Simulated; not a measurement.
# Bands, cutoff and cost in G0W0 for MoSSe/MoSSe/MoSSe (multilayer of trigonal-prismatic sheets)

Wanted: a G0W0 gap for MoSSe/MoSSe/MoSSe (multilayer of trigonal-prismatic sheets) that is converged in bands and cutoff, or an estimate of the limit.

Main program and level: unnamed code; G0W0 on PBE, plane waves, PAW; PAW set soft_1.

### 1. The starting structure

The cell holds 9 atoms: 3 Mo, 3 S and 3 Se. Cell: a = 3.213 Å, b = 3.213 Å, c = 54.500 Å, α = 90.0°, β = 90.0°, γ = 120.0°. Regions: layer 1 (MoSSe), 3 atoms (1 Mo, 1 S and 1 Se); layer 2 (MoSSe), 3 atoms (1 Mo, 1 S and 1 Se); layer 3 (MoSSe), 3 atoms (1 Mo, 1 S and 1 Se). Vacuum lies along c.

The structure was relaxed with PBE-D3(BJ). The runs that relaxed it are not among those shown. The Coulomb interaction is cut off across the vacuum.

### 2. 259 empty bands, screening to 38 eV

G0W0 replaces the xc potential by the self-energy, built once from these orbitals. Only a window of levels is corrected, while the sums run over the empty bands that the input names. This step takes PAW set soft_1 files.

File input.yaml:

```yaml
crystal:
  lattice:
    - [3.2134993904, 0.0, 0.0]
    - [-1.6067496952, 2.7829721071, 0.0]
    - [0.0, 0.0, 54.5]
  atoms:
    - { symbol: Mo, position: [0.3333333333, 0.6666666667, 0.3876923485] }
    - { symbol: S, position: [0.6666666667, 0.3333333333, 0.4158205254] }
    - { symbol: Se, position: [0.6666666667, 0.3333333333, 0.3563250647] }
    - { symbol: Mo, position: [0.6666666667, 0.3333333333, 0.5017292267] }
    - { symbol: S, position: [0.3333333333, 0.6666666667, 0.529844527] }
    - { symbol: Se, position: [0.3333333333, 0.6666666667, 0.4703934954] }
    - { symbol: Mo, position: [0.3333333333, 0.6666666667, 0.6155233242] }
    - { symbol: S, position: [0.6666666667, 0.3333333333, 0.6436749353] }
    - { symbol: Se, position: [0.6666666667, 0.3333333333, 0.5841645917] }
  periodic: [true, true, false]
kpoints:
  mp_grid: { grid: [9, 9, 1] }
hamiltonian:
  xc: pbe
  pseudopotentials: { kind: paw, paw: { folder: soft_1 } }
scf:
  occupations: { method: fixed }
gw:
  n_empty_bands: 259
  ecut_chi: 38
  qp_bands: [v3, c3]
  qp_kpoints: band_edges
  screening: { model: contour_deformation }
```

Run with:

```
> dft run input.yaml --threads 2 --pin off --max-ram 73728MiB --backend cuda --events-out ev --progress --plain --runs-dir out --devices 1 --max-vram 13GiB
```

Numbers of over 12 decimals in the logs are rounded to 6 here.

What it wrote:

```text
GPUs: using 1 of 1 available (devices: 1).
Engine: dft, x86_64-unknown-linux-gnu
Pseudopotentials: kind: paw
Pseudopotential: Mo, paw, valence charge 14, recommended cutoff 420 eV (normal), soft_1/Mo.paw
Pseudopotential: S, paw, valence charge 6, recommended cutoff 420 eV (normal), soft_1/S.paw
Pseudopotential: Se, paw, valence charge 16, recommended cutoff 420 eV (normal), soft_1/Se.paw
Functional definition: PBE
  parameter kappa = 0.804
  parameter beta = 0.066725
  exchange = pbe_x(kappa = kappa, mu = beta*pi^2/3)
  correlation = pbe_c(beta = beta)
device memory: the entry about to start is reckoned to put 3.7 GiB on a device that reports 46.2 GiB free (of which the cap on the GPU budget leaves the run 13.0 GiB)
GPU FFT provider: cuFFT
GPU libraries: cuBLAS 13.8.2, cuFFT 12.4.0, cuSOLVER 12.3.4
Crystal: 9 atoms, lattice volume = 487.398 Å³
Basis set: ecut = 420 eV, 9663 PW (Γ)
Bands: 65, of which v1, the nominal top of the filled ones, is band 54 counted from 1 (53 counted from 0)
Symmetry: 6 space group operations
Space group: P3m1 (ITA 156), of the structure as read, at distance tolerance 7.9e-5 Å
k-points: 12 of 81 (time reversal used)
Non-local potential: Mo, projectors of the file, l = 0: 3, l = 1: 2, l = 2: 2, l = 3: 1
Non-local potential: S, projectors of the file, l = 0: 2, l = 1: 2, l = 2: 1
Non-local potential: Se, projectors of the file, l = 0: 2, l = 1: 2, l = 2: 3, l = 3: 1
PAW form: soft (Blöchl's): semilocal exchange-correlation on the pseudo side does not see the compensation charge
PAW one-centre angular grid: Mo, 590 points (default); XC on 64 Gauss nodes
PAW one-centre angular grid: S, 110 points (default); XC on 64 Gauss nodes
PAW one-centre angular grid: Se, 590 points (default); XC on 64 Gauss nodes
Initial density: superposition of atomic densities (neutral atoms: chi_scale 0, normalization atom)
Initial wavefunctions: pseudopotential atomic-orbital guess
GPU buffer pool allocated for 216000 grid points (all kernels)
GPU transforms: local potential and band sums: pruned to the plane-wave sphere, on 24×24×375
Functional: x = pbe(κ = 0.804, μ = 0.219515), c = pbe(β = 0.066725)
SCF iter   1: F=—  HF=-33992.072740 eV  |F-HF|=—  |Δ(HF+E_count)|=         —  Δρ=4.63e-2  dr2=1.63e1  ethr=3.10e-3  ⟨swp⟩=7.0  Hψ=3724  notcnv=0  defer=90
preconditioner: auto → Resta (q_TF=auto, 2.122 Å⁻¹)  ε∞=3.1  [insulator: Δε(μ)=1.010 eV  Ē_g=8.612 eV  n_scr=36 (ndim 8)  ℏωp=12.4 eV  f_vac=0.646  ε∞_Penn≈3.1  vacuum switching on, ρ_ref=5.4e-3 e/Å³]
SCF iter   2: F=—  HF=-33990.013204 eV  |F-HF|=—  |Δ(HF+E_count)|=    2.06e0  Δρ=3.04e-2  dr2=7.48e1  ethr=3.10e-3  ⟨swp⟩=4.8  Hψ=2130  notcnv=0  defer=104  recentre
SCF iter   3: F=—  HF=-34000.813695 eV  |F-HF|=—  |Δ(HF+E_count)|=    1.08e1  Δρ=8.25e-2  dr2=3.81e3  ethr=3.10e-3  ⟨swp⟩=5.4  Hψ=1785  notcnv=0  defer=97
SCF iter   4: F=—  HF=-33988.734036 eV  |F-HF|=—  |Δ(HF+E_count)|=    1.21e1  Δρ=1.51e-2  dr2=1.18e0  ethr=3.10e-3  ⟨swp⟩=4.0  Hψ=1315  notcnv=0  defer=97
SCF iter   5: F=—  HF=-33989.027755 eV  |F-HF|=—  |Δ(HF+E_count)|=   2.94e-1  Δρ=2.94e-2  dr2=3.45e2  ethr=1.09e-3  ⟨swp⟩=3.2  Hψ=1608  notcnv=0  defer=104  recentre
SCF iter   6: F=—  HF=-33988.469845 eV  |F-HF|=—  |Δ(HF+E_count)|=   5.58e-1  Δρ=5.10e-3  dr2=1.98e-1  ethr=1.09e-3  ⟨swp⟩=2.8  Hψ=1107  notcnv=0  defer=102
SCF iter   7: F=—  HF=-33988.468473 eV  |F-HF|=—  |Δ(HF+E_count)|=   1.37e-3  Δρ=3.74e-3  dr2=1.27e-1  ethr=1.83e-4  ⟨swp⟩=3.6  Hψ=1344  notcnv=0  defer=108
SCF iter   8: F=—  HF=-33988.459821 eV  |F-HF|=—  |Δ(HF+E_count)|=   8.65e-3  Δρ=1.50e-3  dr2=7.48e-2  ethr=1.17e-4  ⟨swp⟩=2.9  Hψ=1017  notcnv=0  defer=108
SCF iter   9: F=—  HF=-33988.461916 eV  |F-HF|=—  |Δ(HF+E_count)|=   2.09e-3  Δρ=9.12e-4  dr2=5.99e-2  ethr=6.93e-5  ⟨swp⟩=2.5  Hψ=1129  notcnv=0  defer=108
SCF iter  10: F=—  HF=-33988.460221 eV  |F-HF|=—  |Δ(HF+E_count)|=   1.70e-3  Δρ=4.56e-4  dr2=4.97e-2  ethr=5.54e-5  ⟨swp⟩=2.0  Hψ=806  notcnv=0  defer=105
[...]
SCF iter  13: F=—  HF=-33988.455704 eV  |F-HF|=—  |Δ(HF+E_count)|=   3.49e-3  Δρ=4.88e-4  dr2=6.19e-3  ethr=3.75e-5  ⟨swp⟩=2.2  Hψ=914  notcnv=0  defer=108
SCF iter  14: F=—  HF=-33988.454667 eV  |F-HF|=—  |Δ(HF+E_count)|=   1.04e-3  Δρ=5.27e-4  dr2=3.95e-3  ethr=5.73e-6  ⟨swp⟩=3.2  Hψ=1239  notcnv=0  defer=108
SCF iter  15: F=—  HF=-33988.454215 eV  |F-HF|=—  |Δ(HF+E_count)|=   4.51e-4  Δρ=1.70e-4  dr2=5.72e-4  ethr=3.66e-6  ⟨swp⟩=2.8  Hψ=1028  notcnv=0  defer=106
SCF iter  16: F=—  HF=-33988.454217 eV  |F-HF|=—  |Δ(HF+E_count)|=   2.07e-6  Δρ=1.37e-4  dr2=3.54e-4  ethr=5.30e-7  ⟨swp⟩=2.8  Hψ=1183  notcnv=0  defer=104
SCF iter  17: F=—  HF=-33988.454184 eV  |F-HF|=—  |Δ(HF+E_count)|=   3.34e-5  Δρ=6.28e-5  dr2=3.64e-5  ethr=3.27e-7  ⟨swp⟩=2.5  Hψ=997  notcnv=0  defer=93
SCF iter  18: F=—  HF=-33988.454184 eV  |F-HF|=—  |Δ(HF+E_count)|=   5.43e-7  Δρ=3.89e-5  dr2=2.07e-5  ethr=3.37e-8  ⟨swp⟩=3.1  Hψ=1273  notcnv=0  defer=82
SCF iter  19: F=—  HF=-33988.454184 eV  |F-HF|=—  |Δ(HF+E_count)|=   5.77e-7  Δρ=1.94e-5  dr2=2.20e-6  ethr=1.92e-8  ⟨swp⟩=2.6  Hψ=1004  notcnv=0  defer=82
SCF iter  20: F=—  HF=-33988.454184 eV  |F-HF|=—  |Δ(HF+E_count)|=   5.30e-7  Δρ=1.25e-5  dr2=1.87e-6  ethr=2.04e-9  ⟨swp⟩=3.2  Hψ=1351  notcnv=0  defer=79
SCF iter  21: F=—  HF=-33988.454184 eV  |F-HF|=—  |Δ(HF+E_count)|=   8.38e-8  Δρ=4.78e-6  dr2=4.83e-7  ethr=1.73e-9  ⟨swp⟩=2.8  Hψ=1091  notcnv=0  defer=79
SCF iter  22: F=-33988.454184 eV  HF=-33988.454184 eV  |F-HF|=1.50e-9  |Δ(HF+E_count)|=   1.61e-8  Δρ=2.14e-6  dr2=2.53e-8  ethr=9.26e-11  ⟨swp⟩=17.0  Hψ=4556  notcnv=0
SCF 1 converged in 22 iterations: F = -33988.454184 eV  dr2 = 2.53e-8
  greatest PAW one-centre occupation: 1.000 electrons in one spin orbital (limit 2), on the Se atom at site 5 (counted from 0), in its partial waves of l = 2
device memory: the entry about to start is reckoned to put 4.2 GiB (of the 4.4 GiB reckoned in all, the device holds 0.2 GiB already) on a device that reports 46.5 GiB free (of which the cap on the GPU budget leaves the run 12.9 GiB)
NSCF: frozen V_eff on 12 k-points
the band table was solved once the SCF had ended and its energy, with any forces and stress, was formed, with the checks that follow a solve (4304 applications of the Hamiltonian). They found nothing against the state; the energy, forces and stress were not computed again (output.eigenvalues in the input reference)
device memory: the entry about to start is reckoned to put 4.8 GiB on a device that reports 46.7 GiB free (of which the cap on the GPU budget leaves the run 13.0 GiB)
NSCF: frozen V_eff on 12 k-points
G₀W₀ screening: q 1/12
[... further progress lines ...]
device memory: the entry about to start is reckoned to put 1.4 GiB on a device that reports 47.5 GiB free (of which the cap on the GPU budget leaves the run 13.0 GiB)
NSCF: frozen V_eff on 1 k-points
SCF converged after 22 iterations
Free energy (F): -33988.454184 eV
Harris-Foulkes:  -33988.454184 eV  (|F-HF|=1.50e-9)
Internal energy: -33988.454184 eV  (E = F + TS)
E sigma→0 (E₀):  -33988.454184 eV
Fermi energy:    -4.814692 eV
--- Per-component energies (eV) ---
  E_band       = -3291.929098
  E_kinetic    = 1920.097382
  E_local      = -908958.190920  (includes V_loc(G=0)·N_el)
  E_nonlocal   = -514.734578
  E_hartree    = 453257.028503
  E_xc         = -1053.424401
  E_vxc        = -1182.219862  (∫ρ·V_xc dr)
  E_paw        = -17850.558263  (= ΣΔE_a)
  E_vpaw       = -1070.925467  (= ΣTr[D̂ρ^β])
  E_aug_tail   = -0.000961  (compensation charges beyond the density's cutoff)
  E_ewald      = 439211.329053
  E_smearing   = -0.000000  (= −TS)
  E_closure    = 0.000000  (closes the sum)
  Σ components = -33988.454184   (vs F -33988.454184, Δ=0.00e0)
--- Band table (eV; the first three rows and the last of 12) ---
  k-point 0: bands = [... 50 lower, -6.1230, -5.8163, -5.3682, -4.8147, -3.3931, -3.3931, -3.0348, -3.0348, ... 7 higher]
  k-point 1: bands = [... 50 lower, -6.2553, -5.8794, -5.4341, -5.0396, -3.7116, -3.5105, -3.3671, -3.0309, ... 7 higher]
  k-point 2: bands = [... 50 lower, -6.4558, -6.3756, -6.0360, -5.5376, -4.2996, -3.7860, -3.6976, -3.2418, ... 7 higher]
  k-point 11: bands = [... 50 lower, -7.1172, -6.2684, -5.6505, -4.9947, -4.5755, -3.9475, -3.5969, -3.2988, ... 7 higher]
  ° read free of the cell's end (the report's vacuum.weakly_bound_levels)
--- G₀W₀: contour deformation, 8 samples at zero and on the imaginary axis and 2 off it, 81 q-points, 259 empty bands' worth ---
  eigenvalues of the whole cell's RPA ε∞ on this k-mesh (on a slab, of 1 + 4πα/V) = 1.2941, 6.2427, 6.2427; static W/v taken at q = 0 is 0.296432
  gw.qp_kpoints: band_edges: 12 of 12 stored k-points solved, in 1 pass; an edge of the gap read off the rows below is read off those points alone
    ik  band        ε_KS         Σx   Σc(E_QP)       V_xc       Z   E_QP_lin       E_QP  E_QP is
     0    52     -5.8163   -18.6639     1.6755   -17.2853  0.7445    -5.5208    -5.5194  root
     0    53     -5.3682   -18.8069     1.4001   -17.7906  0.7377    -4.9867    -4.9844  root
     0    54     -4.8147   -19.2396     1.1554   -18.5554  0.7390    -4.3465    -4.3435  root
     0    55     -3.3931   -13.8770    -3.6463   -18.4975  0.7344    -2.3874    -2.4191  root
     0    56     -3.3931   -13.8770    -3.6463   -18.4975  0.7344    -2.3874    -2.4191  root
     0    57     -3.0348   -13.8958    -3.6003   -18.3826  0.7185    -2.1102    -2.1483  root
     1    52     -5.8794   -18.9849     1.6241   -17.7041  0.7464    -5.5378    -5.5362  root
     1    53     -5.4341   -18.6619     1.7132   -17.2573  0.7420    -5.1272    -5.1255  root
     1    54     -5.0396   -19.1565     1.3075   -18.2888  0.7352    -4.6028    -4.5998  root
     1    55     -3.7116   -13.5535    -3.4884   -17.9532  0.7401    -2.7731    -2.8003  root
     1    56     -3.5105   -13.9875    -3.6804   -18.6130  0.7328    -2.5345    -2.5654  root
     1    57     -3.3671   -14.0979    -3.5985   -18.6264  0.7238    -2.4027    -2.4371  root
     2    52     -6.3756   -18.6415     1.9724   -16.9198  0.7342    -6.1265    -6.1250  root
     2    53     -6.0360   -18.6648     1.9366   -16.9962  0.7399    -5.7694    -5.7680  root
     2    54     -5.5376   -19.0504     1.6674   -17.7543  0.7262    -5.1692    -5.1664  root
     2    55     -4.2996   -13.5693    -3.3883   -17.8324  0.7421    -3.4031    -3.4248  root
     2    56     -3.7860   -14.4396    -3.4632   -18.8431  0.7297    -2.8148    -2.8456  root
     2    57     -3.6976   -14.0643    -3.6196   -18.6297  0.7450    -2.7273    -2.7518  root
     3    52     -6.4666   -18.7216     2.0581   -16.9212  0.7309    -6.2106    -6.2089  root
     3    53     -6.0160   -19.2480     2.1587   -17.3579  0.7372    -5.7489    -5.7474  root
     3    54     -5.9142   -18.6856     1.7648   -17.2419  0.7228    -5.5957    -5.5930  root
     3    55     -4.1843   -14.1744    -3.6605   -18.7675  0.7338    -3.2237    -3.2517  root
     3    56     -4.0670   -15.3791    -3.6261   -20.0358  0.7278    -3.0008    -3.0364  root
     3    57     -3.5117   -14.3602    -3.7502   -19.0627  0.7364    -2.5327    -2.5594  root
[...]
10    56     -3.6950   -15.5506    -3.5448   -20.1132  0.7341    -2.6468    -2.6772  root
    10    57     -3.4124   -13.8833    -4.0285   -18.8813  0.7305    -2.4067    -2.4429  root
    11    52     -6.2684   -18.9921     0.8613   -18.6182  0.7355    -5.7843    -5.7810  root
    11    53     -5.6505   -18.9359     0.8625   -18.5862  0.7408    -5.1408    -5.1377  root
    11    54     -4.9947   -18.9586     0.8507   -18.6134  0.7354    -4.4928    -4.4892  root
    11    55     -4.5755   -16.1112    -3.3043   -20.4661  0.7313    -3.4950    -3.5249  root
    11    56     -3.9475   -16.1225    -3.3000   -20.4738  0.7356    -2.8687    -2.8962  root
    11    57     -3.5969   -12.7594    -3.8575   -17.5107  0.7434    -2.6802    -2.7030  root
```

Wall time 55 s (1 × NVIDIA H100 80GB HBM3 (shared by 6 runs) with 2 threads of AMD EPYC 7R13 (Zen 3), shared host); peak memory 2.1 GiB.

In the SCF lines HF is the Harris–Foulkes energy and dr2 the Hartree energy of the density residual, in eV; the loop may stop once dr2 is under the threshold and the program's other checks hold. Hψ counts applications of the Hamiltonian.

Numbers from this step:

```yaml
bands_summed: 313
plane_waves_in_the_screening_matrix: 289
q_points_in_the_mesh: 81
g0w0_gap_on_the_mesh: 0.6916 eV
k_of_the_valence_top: 0, 0, 0
k_of_the_conduction_bottom: 0.1111, 0.2222, 0
starting_gap_on_the_mesh: 0.2392 eV
z_at_the_valence_top: 0.7390
z_at_the_conduction_bottom: 0.7431
least_direct_g0w0_gap_on_the_computed_points: 0.9643 eV
```

The gap on the mesh goes from 0.24 eV to 0.69 eV, a correction of +0.45 eV, though a band edge has moved to another state.

### 3. 648 empty bands, screening to 70 eV

Bands and screening cutoff are moved together, since each hides the error of the other.

input.yaml: that of step 2 with these lines changed.

```diff
@@ -23,5 +23,6 @@
   occupations: { method: fixed }
+  convergence: { dr2_threshold: 1.0e-10 }
 gw:
-  n_empty_bands: 259
-  ecut_chi: 38
+  n_empty_bands: 648
+  ecut_chi: 70.0
   qp_bands: [v3, c3]
```

What it wrote:

```text
GPUs: using 1 of 1 available (devices: 1).
[...]
GPU FFT provider: cuFFT
GPU libraries: cuBLAS 13.8.2, cuFFT 12.4.0, cuSOLVER 12.3.4
Crystal: 9 atoms, lattice volume = 487.398 Å³
Basis set: ecut = 420 eV, 9663 PW (Γ)
Bands: 65, of which v1, the nominal top of the filled ones, is band 54 counted from 1 (53 counted from 0)
[... 1 set-up line as in the run before ...]
[...]
k-points: 12 of 81 (time reversal used)
[...]
GPU buffer pool allocated for 216000 grid points (all kernels)
[...]
SCF iter   1: F=—  HF=-33992.072740 eV  |F-HF|=—  |Δ(HF+E_count)|=         —  Δρ=4.63e-2  dr2=1.63e1  ethr=3.10e-3  ⟨swp⟩=7.0  Hψ=3724  notcnv=0  defer=90
[...]
SCF iter  27: F=-33988.454184 eV  HF=-33988.454184 eV  |F-HF|=1.50e-9  |Δ(HF+E_count)|=  2.55e-10  Δρ=6.30e-8  dr2=7.84e-11  ethr=1.00e-12  ⟨swp⟩=18.1  Hψ=3781  notcnv=0
SCF 1 converged in 27 iterations: F = -33988.454184 eV  dr2 = 7.84e-11
[...]
NSCF: frozen V_eff on 12 k-points
[...]
G₀W₀ screening: q 1/12
[... further progress lines ...]
[...]
SCF converged after 27 iterations
Free energy (F): -33988.454184 eV
[...]
Internal energy: -33988.454184 eV  (E = F + TS)
E sigma→0 (E₀):  -33988.454184 eV
Fermi energy:    -4.814767 eV
[...]
--- Band table (eV; the first three rows and the last of 12) ---
  k-point 0: bands = [... 50 lower, -6.1231, -5.8162, -5.3682, -4.8148, -3.3931, -3.3931, -3.0347, -3.0347, ... 7 higher]
  k-point 1: bands = [... 50 lower, -6.2554, -5.8794, -5.4341, -5.0397, -3.7115, -3.5104, -3.3670, -3.0309, ... 7 higher]
  k-point 2: bands = [... 50 lower, -6.4559, -6.3757, -6.0361, -5.5377, -4.2995, -3.7859, -3.6976, -3.2418, ... 7 higher]
  k-point 11: bands = [... 50 lower, -7.1173, -6.2683, -5.6505, -4.9948, -4.5754, -3.9475, -3.5968, -3.2990, ... 7 higher]
  ° read free of the cell's end (the report's vacuum.weakly_bound_levels)
[...]
bands read: the sum over 702 bands ends inside a degenerate multiplet in 1 slot, whose members it reads at an even weight; the widest, k=0: bands 702 to 703 (counted from 1) at 1/2 each
[...]
0    52     -5.8162   -18.6639     1.3401   -17.2852  0.7370    -5.8549    -5.8548  root
     0    53     -5.3682   -18.8069     1.0689   -17.7907  0.7300    -5.3155    -5.3155  root
     0    54     -4.8148   -19.2397     0.7999   -18.5555  0.7310    -4.6993    -4.6990  root
     0    55     -3.3931   -13.8770    -3.9887   -18.4975  0.7258    -2.7494    -2.7614  root
     0    56     -3.3931   -13.8770    -3.9887   -18.4975  0.7258    -2.7494    -2.7614  root
     0    57     -3.0347   -13.8958    -3.9453   -18.3826  0.7103    -2.4799    -2.4933  root
     1    52     -5.8794   -18.9848     1.2803   -17.7040  0.7388    -5.8799    -5.8799  root
     1    53     -5.4341   -18.6620     1.3832   -17.2574  0.7344    -5.4555    -5.4555  root
[...]
11    54     -4.9948   -18.9586     0.5068   -18.6135  0.7282    -4.8335    -4.8332  root
    11    55     -4.5754   -16.1112    -3.6627   -20.4661  0.7231    -3.8717    -3.8833  root
    11    56     -3.9475   -16.1225    -3.6690   -20.4737  0.7273    -3.2555    -3.2653  root
    11    57     -3.5968   -12.7594    -4.1538   -17.5107  0.7373    -2.9898    -2.9993  root
```

It took 4.9 min on 1 × NVIDIA H100 80GB HBM3 (shared by 6 runs) with 2 threads; peak memory 3.8 GiB; 6.9 min of CPU time.

This step gave:

```
bands summed                                 : 702
plane waves in the screening matrix          : 639
q-points in the mesh                         : 81
G0W0 gap on the mesh                         : 0.7378 eV
k of the valence top                         : 0, 0, 0
k of the conduction bottom                   : 0.1111, 0.2222, 0
starting gap on the mesh                     : 0.2393 eV
Z at the valence top                         : 0.7310
Z at the conduction bottom                   : 0.7361
least direct G0W0 gap on the computed points : 0.9499 eV
```

Against the run with 9×9×1 mesh, 259 empty bands, screening to 38 eV, PAW set soft_1 files, the gap moves by +0.05 eV.

### 4. Convergence and cost

Times are wall times on 1 × NVIDIA H100 80GB HBM3 (shared by 6 runs) with 2 threads of AMD EPYC 7R13 (Zen 3), shared host, good to a factor of about two.

```csv
mesh,files,frequency,bands summed,cutoff (eV),start (eV),G0W0 (eV),time,host memory (GiB)
9×9×1,PAW set soft_1,contour deformation,313,38,0.239,0.692,55 s,2.1
9×9×1,PAW set soft_1,contour deformation,702,70,0.239,0.738,4.9 min,3.8
```

How the two edges are built up, in eV (the quasiparticle level is the starting level plus Σx plus Σc less Vxc):

```csv
run,edge,start,Σx,Σc,Vxc,Z,QP
313 bands,valence top,-4.81,-19.24,1.16,-18.56,0.74,-4.34
313 bands,conduction bottom,-4.52,-13.73,-3.28,-17.88,0.74,-3.65
702 bands,valence top,-4.81,-19.24,0.80,-18.56,0.73,-4.70
702 bands,conduction bottom,-4.52,-13.73,-3.59,-17.88,0.74,-3.96
```

 Where G0W0 reorders the edges (313 bands and 702 bands), the two states listed lie further apart at the start than the starting gap.

### 5. Results

| Quantity | Value |
| --- | --- |
| 313 bands, 38 eV | 0.692 eV |
| 702 bands, 70 eV | 0.738 eV |
| estimated limit in bands and cutoff | 0.78 eV |
| mesh and start | 9×9×1, PBE |

A line in one over the bands through the two rungs gives 0.78 eV, +0.04 eV from the top rung; with two points alone it is an unchecked estimate. The rungs stand 0.08 eV (313 bands) and 0.04 eV (702 bands) from it. From 313 to 702 bands the gap moves by +0.05 eV while the time grows 5.4-fold. Σc changes by −0.36 eV at the valence top and −0.31 eV at the conduction bottom, so the levels themselves move more than the gap between them. The mesh in the plane is coarse for a sheet; gap and any exciton binding can still move on denser ones. The many-body steps are scalar-relativistic: spin-orbit coupling is not in them.

[Paths, hosts, dates, memory and timing lines, banners, echoed tables and standing remarks are left out of the program output.]

[Logs are printed without paths, hosts, clocks, repeated set-up lines and the standing remarks that a program may print on its own settings, such as how far it seeks lower states.]

[Runs of the session that timed out or met a known fault of the program may be left out.]

[Cells called generated may have been cut or substituted from an entry of the Crystallography Open Database or the Materials Project.]

[Hosts, paths, dates, database ids (printed as entryN), source tags and the programs' standing remarks are cut or masked in the printed files.]
